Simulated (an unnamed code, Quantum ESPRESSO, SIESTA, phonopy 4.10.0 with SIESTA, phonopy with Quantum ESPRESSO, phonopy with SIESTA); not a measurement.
# RbH3Pb (Pm-3m): what a setting does to phonons from forces, part 3 of 3

Aim: how the phonons of RbH3Pb (Pm-3m) from displaced cells move with one setting.

Quantum ESPRESSO 7.5; DFT LDA, scalar-relativistic, plane waves, JTH PAW pseudopotentials (first level; the others are named where they enter).

So far, highest optical zone-centre mode (no LO-TO term) (cm⁻¹): step 5 (force constants by phonopy, Quantum ESPRESSO LDA (own cell)) 379; step 7 (force constants by phonopy, cutoff 600 Ry) 467; step 10 (force constants by phonopy, cutoff 80 Ry) 497; step 13 (force constants by phonopy, cutoff 150 Ry) 469; step 16 (from forces to phonons, cutoff 250 Ry) 468.

The structure was built from a prototype and need not be the compound's stable phase.

**18. Displaced cells, cutoff 400 Ry**

Level of this step: DFT LDA, numerical atomic orbitals (TZP), PseudoDojo norm-conserving pseudopotentials converted to PSML (SIESTA).

Input file forces.py:

```python
import os
import numpy as np
from ase.io import read, write
from ase.units import Rydberg
from ase.calculators.siesta import Siesta
from ase.calculators.siesta.parameters import Species
from glob import glob

def calculator(label):
    return Siesta(label='siesta', directory=label, command='mpirun -n 2 siesta < PREFIX.fdf > PREFIX.out', xc='PW92', basis_set='TZP',
                  energy_shift=0.005 * Rydberg, mesh_cutoff=400 * Rydberg, spin='non-polarized', pseudo_path=os.path.abspath('pseudo'), symlink_pseudos=True,
                  species=[Species(symbol=e, basis_set='TZP', pseudopotential=e + '.psml') for e in ['Rb', 'Pb', 'H']],
                  fdf_arguments={'kgrid.MonkhorstPack': ['6 0 0 0.0', '0 6 0 0.0', '0 0 6 0.0'], 'SCF.DM.Tolerance': 1e-6, 'MaxSCFIterations': 200, 'SCF.MustConverge': True,
                                 'ElectronicTemperature': '0.01 eV', 'SCF.Mixer.Weight': 0.2, 'SCF.Mixer.History': 8, 'Diag.ParallelOverK': True})

forces = []
for name in sorted(glob('POSCAR-*')):
    atoms = read(name, format='vasp')
    atoms.calc = calculator(name.replace('POSCAR', 'disp'))
    forces.append(atoms.get_forces())
    print(name, 'energy', round(atoms.get_potential_energy(), 6), 'eV  largest force', round(float(abs(forces[-1]).max()), 5), 'eV/A', flush=True)
np.save('forces.npy', np.array(forces))
```

Input file POSCAR:

```
Rb Pb H 
 1.0000000000000000
     4.4524518000000022    0.0000000000000000    0.0000000000000000
     0.0000000000000000    4.4524518000000022    0.0000000000000000
     0.0000000000000000    0.0000000000000000    4.4524518000000022
 Rb  Pb  H  
   1   1   3
Direct
  0.0000000000000000  0.0000000000000000  0.0000000000000000
  0.5000000000000000  0.5000000000000000  0.5000000000000000
  0.5000000000000000  0.5000000000000000  0.0000000000000000
  0.5000000000000000  0.0000000000000000  0.5000000000000000
  0.0000000000000000  0.5000000000000000  0.5000000000000000
```

Input file displace.py:

```python
import phonopy
from phonopy.interface.calculator import read_crystal_structure, write_supercells_with_displacements

cell, info = read_crystal_structure('POSCAR', interface_mode='vasp')
ph = phonopy.Phonopy(cell, supercell_matrix=[1, 1, 1], primitive_matrix='P')
ph.generate_displacements(distance=0.02)
write_supercells_with_displacements('vasp', ph.supercell, ph.supercells_with_displacements)
ph.save('phonopy_disp.yaml')
print(len(ph.supercells_with_displacements), 'displaced supercells of', len(ph.supercell), 'atoms')
```

The run is started by

```console
$ python displace.py
$ python forces.py
```

Log:

```text
POSCAR-001 energy -2695.160895 eV  largest force 0.02839 eV/A
POSCAR-002 energy -2695.16084 eV  largest force 0.03507 eV/A
POSCAR-003 energy -2695.161426 eV  largest force 0.04521 eV/A
```

The largest force components lie between 0.028 and 0.045 eV/Å.

**19. From forces to phonons, cutoff 400 Ry**

Input file phonons.py:

```python
import numpy as np
import phonopy

ph = phonopy.load('phonopy_disp.yaml', produce_fc=False, is_nac=False)
f = np.load('forces.npy')
ph.forces = f - f.mean(axis=1, keepdims=True)
ph.produce_force_constants()
ph.symmetrize_force_constants()
ph.run_qpoints([[0, 0, 0]])
print('THz', np.round(ph.qpoints.frequencies[0], 3))
ph.set_irreps([0, 0, 0], degeneracy_tolerance=0.05)
ph.show_irreps()
```

The run is started by

```console
$ python phonons.py
```

Log:

```text
THz [-28.326 -28.326 -28.326  -0.     -0.      0.      2.343   2.343   2.343
  11.257  11.257  11.257  14.028  14.028  14.028]

-------------------------------
  Irreducible representations
-------------------------------
q-point: [0. 0. 0.]
Point group: m-3m
Point group at q-point: m-3m

Original rotation matrices:

     1         2         3         4         5         6
 --------  --------  --------  --------  --------  --------
  1  0  0  -1  0  0   0 -1  0   0  1  0  -1  0  0   1  0  0
  0  1  0   0 -1  0   1  0  0  -1  0  0   0 -1  0   0  1  0
  0  0  1   0  0 -1   0  0  1   0  0 -1   0  0  1   0  0 -1

     7         8         9        10        11        12
 --------  --------  --------  --------  --------  --------
[...]
13        14        15        16        17        18
 --------  --------  --------  --------  --------  --------
[...]
37        38        39        40        41        42
[...]
43        44        45        46        47        48
[...]
Transformation matrix:

 1.000  0.000  0.000
[...]
C2        sgd       C3        S6        C4        S4
[...]
C3        S6        C2        sgd       C3        S6
[...]
C4        S4        C3        S6        C4        S4
[...]
C3        S6        C2        sgd       C3        S6
 --------  --------  --------  --------  --------  --------
[...]
C2        sgd       C3        S6        C4        S4
 --------  --------  --------  --------  --------  --------
[...]
0  0 -1   0  0  1   0  0 -1   0  0  1   0  0 -1   0  0  1
  0 -1  0   0  1  0  -1  0  0   1  0  0   0  1  0   0 -1  0

Character table:

  1 ( -28.326): T1u
    ( 3,   0.0) ( 3, 180.0) ( 1,   0.0) ( 1, 180.0) ( 1, 180.0) ( 1,   0.0)
    ( 1,   0.0) ( 1, 180.0) ( 1, 180.0) ( 1,   0.0) ( 1, 180.0) ( 1,   0.0)
    ( 1, 180.0) ( 1,   0.0) ( 1, 180.0) ( 1,   0.0) ( 0,   0.0) ( 0,   0.0)
[...]
4 (  -0.000): T1u
[...]
7 (   2.343): T1u
[...]
10 (  11.257): T2u
[...]
13 (  14.028): T1u
[...]
( 0,   0.0) ( 0,   0.0) ( 1, 180.0) ( 1,   0.0) ( 0,   0.0) ( 0,   0.0)
    ( 1, 180.0) ( 1,   0.0) ( 0,   0.0) ( 0,   0.0) ( 1,   0.0) ( 1, 180.0)
```

The highest optical mode goes from 379 cm⁻¹ in the first run to 468 cm⁻¹ in the same cell.

**20. The two compared: Quantum ESPRESSO LDA JTH PAW 40 (own cell) and SIESTA LDA TZP, grid 400 Ry**

Worked out from the results:

* root-mean-square difference: 335.1 cm⁻¹
* largest difference: 604.6 cm⁻¹

Optical modes, paired by symmetry label. Frequencies side by side, by row:

```csv
q (reciprocal lattice),mode,Quantum ESPRESSO LDA JTH PAW 40 (own cell) (cm⁻¹),"SIESTA LDA TZP, grid 400 Ry (cm⁻¹)"
0 0 0,1,-1219,-944.9
0 0 0,2,-1219,-944.9
0 0 0,3,-1219,-944.9
0 0 0,4,-229.1,375.5
0 0 0,5,-229.1,375.5
0 0 0,6,-229.1,375.5
0 0 0,10,62.73,78.16
0 0 0,11,62.73,78.16
0 0 0,12,62.73,78.16
0 0 0,13,378.9,467.9
0 0 0,14,378.9,467.9
0 0 0,15,378.9,467.9
```

The largest difference on the solved modes is 604.6 cm⁻¹, 50 % of the first level's largest frequency in size, on a mode that goes from 229i to 376 cm⁻¹.

**21. The ladder**

Results are set side by side.

Optical modes at the zone centre, no LO-TO term. Levels:

```csv
level,volume (Å³/atom),highest (cm⁻¹),median (cm⁻¹),lowest optical (cm⁻¹),imaginary modes
Quantum ESPRESSO LDA JTH PAW 40 (own cell),17.65,378.9,-83.2,-1219,6
"SIESTA LDA TZP, grid 600 Ry",17.65,466.9,226.6,-942.8,3
"SIESTA LDA TZP, grid 80 Ry",17.65,497,265.3,-880.4,3
"SIESTA LDA TZP, grid 150 Ry",17.65,469.3,231.4,-926.9,3
"SIESTA LDA TZP, grid 250 Ry",17.65,467.8,228.1,-949.1,3
"SIESTA LDA TZP, grid 400 Ry",17.65,467.9,226.8,-944.9,3
```

The highest mode spans 378.9 to 497.0 cm⁻¹ over the rows.

**22. Summary of results**

| Property | Result |
| --- | --- |
| space group after relaxation | Pm-3m |
| highest and lowest optical mode, Quantum ESPRESSO LDA JTH PAW 40 (own cell) | 379 and -1219 cm⁻¹ |
| highest and lowest optical mode, SIESTA LDA TZP, grid 600 Ry | 467 and -943 cm⁻¹ |
| highest and lowest optical mode, SIESTA LDA TZP, grid 80 Ry | 497 and -880 cm⁻¹ |
| highest and lowest optical mode, SIESTA LDA TZP, grid 150 Ry | 469 and -927 cm⁻¹ |
| highest and lowest optical mode, SIESTA LDA TZP, grid 250 Ry | 468 and -949 cm⁻¹ |
| highest and lowest optical mode, SIESTA LDA TZP, grid 400 Ry | 468 and -945 cm⁻¹ |
| highest optical zone-centre mode (no LO-TO term) (first level) | 378.9 cm⁻¹ |

In words: Beside grid 600 Ry, grid 250 Ry and grid 400 Ry hold all modes within the tolerance of 12 cm⁻¹, while grid 80 Ry moves one by 76.4 cm⁻¹. Against the plane-wave reference grid 600 Ry misses by 28 % of its largest frequency in size (root mean square), an offset that the series doesn't resolve (program, basis, potentials). With Quantum ESPRESSO LDA the optical modes of RbH3Pb at the zone centre run from 1219i to 379 cm⁻¹, so the structure is a saddle point at this level. Without the LO-TO term the highest polar mode is the transverse one. Every level has imaginary modes at the zone centre, so this structure is a saddle point. All members share one cell. These are harmonic frequencies at zero temperature: anharmonic shifts and linewidths and thermal expansion are left out. Spin-orbit coupling is left out, which can matter for the heavy elements here. The unnamed code's run uses PAW files made for PBE under another functional. The structure is a hypothetical one, built on a prototype.

[Host names and launcher messages were left out of these logs when they were recorded.]

[Logs are printed without paths, hosts, clocks, repeated set-up lines and the standing remarks that a program may print on its own settings, such as how far it seeks lower states.]

[Hosts, paths, dates, database ids (printed as entryN), source tags and the programs' standing remarks are cut or masked in the printed files.]
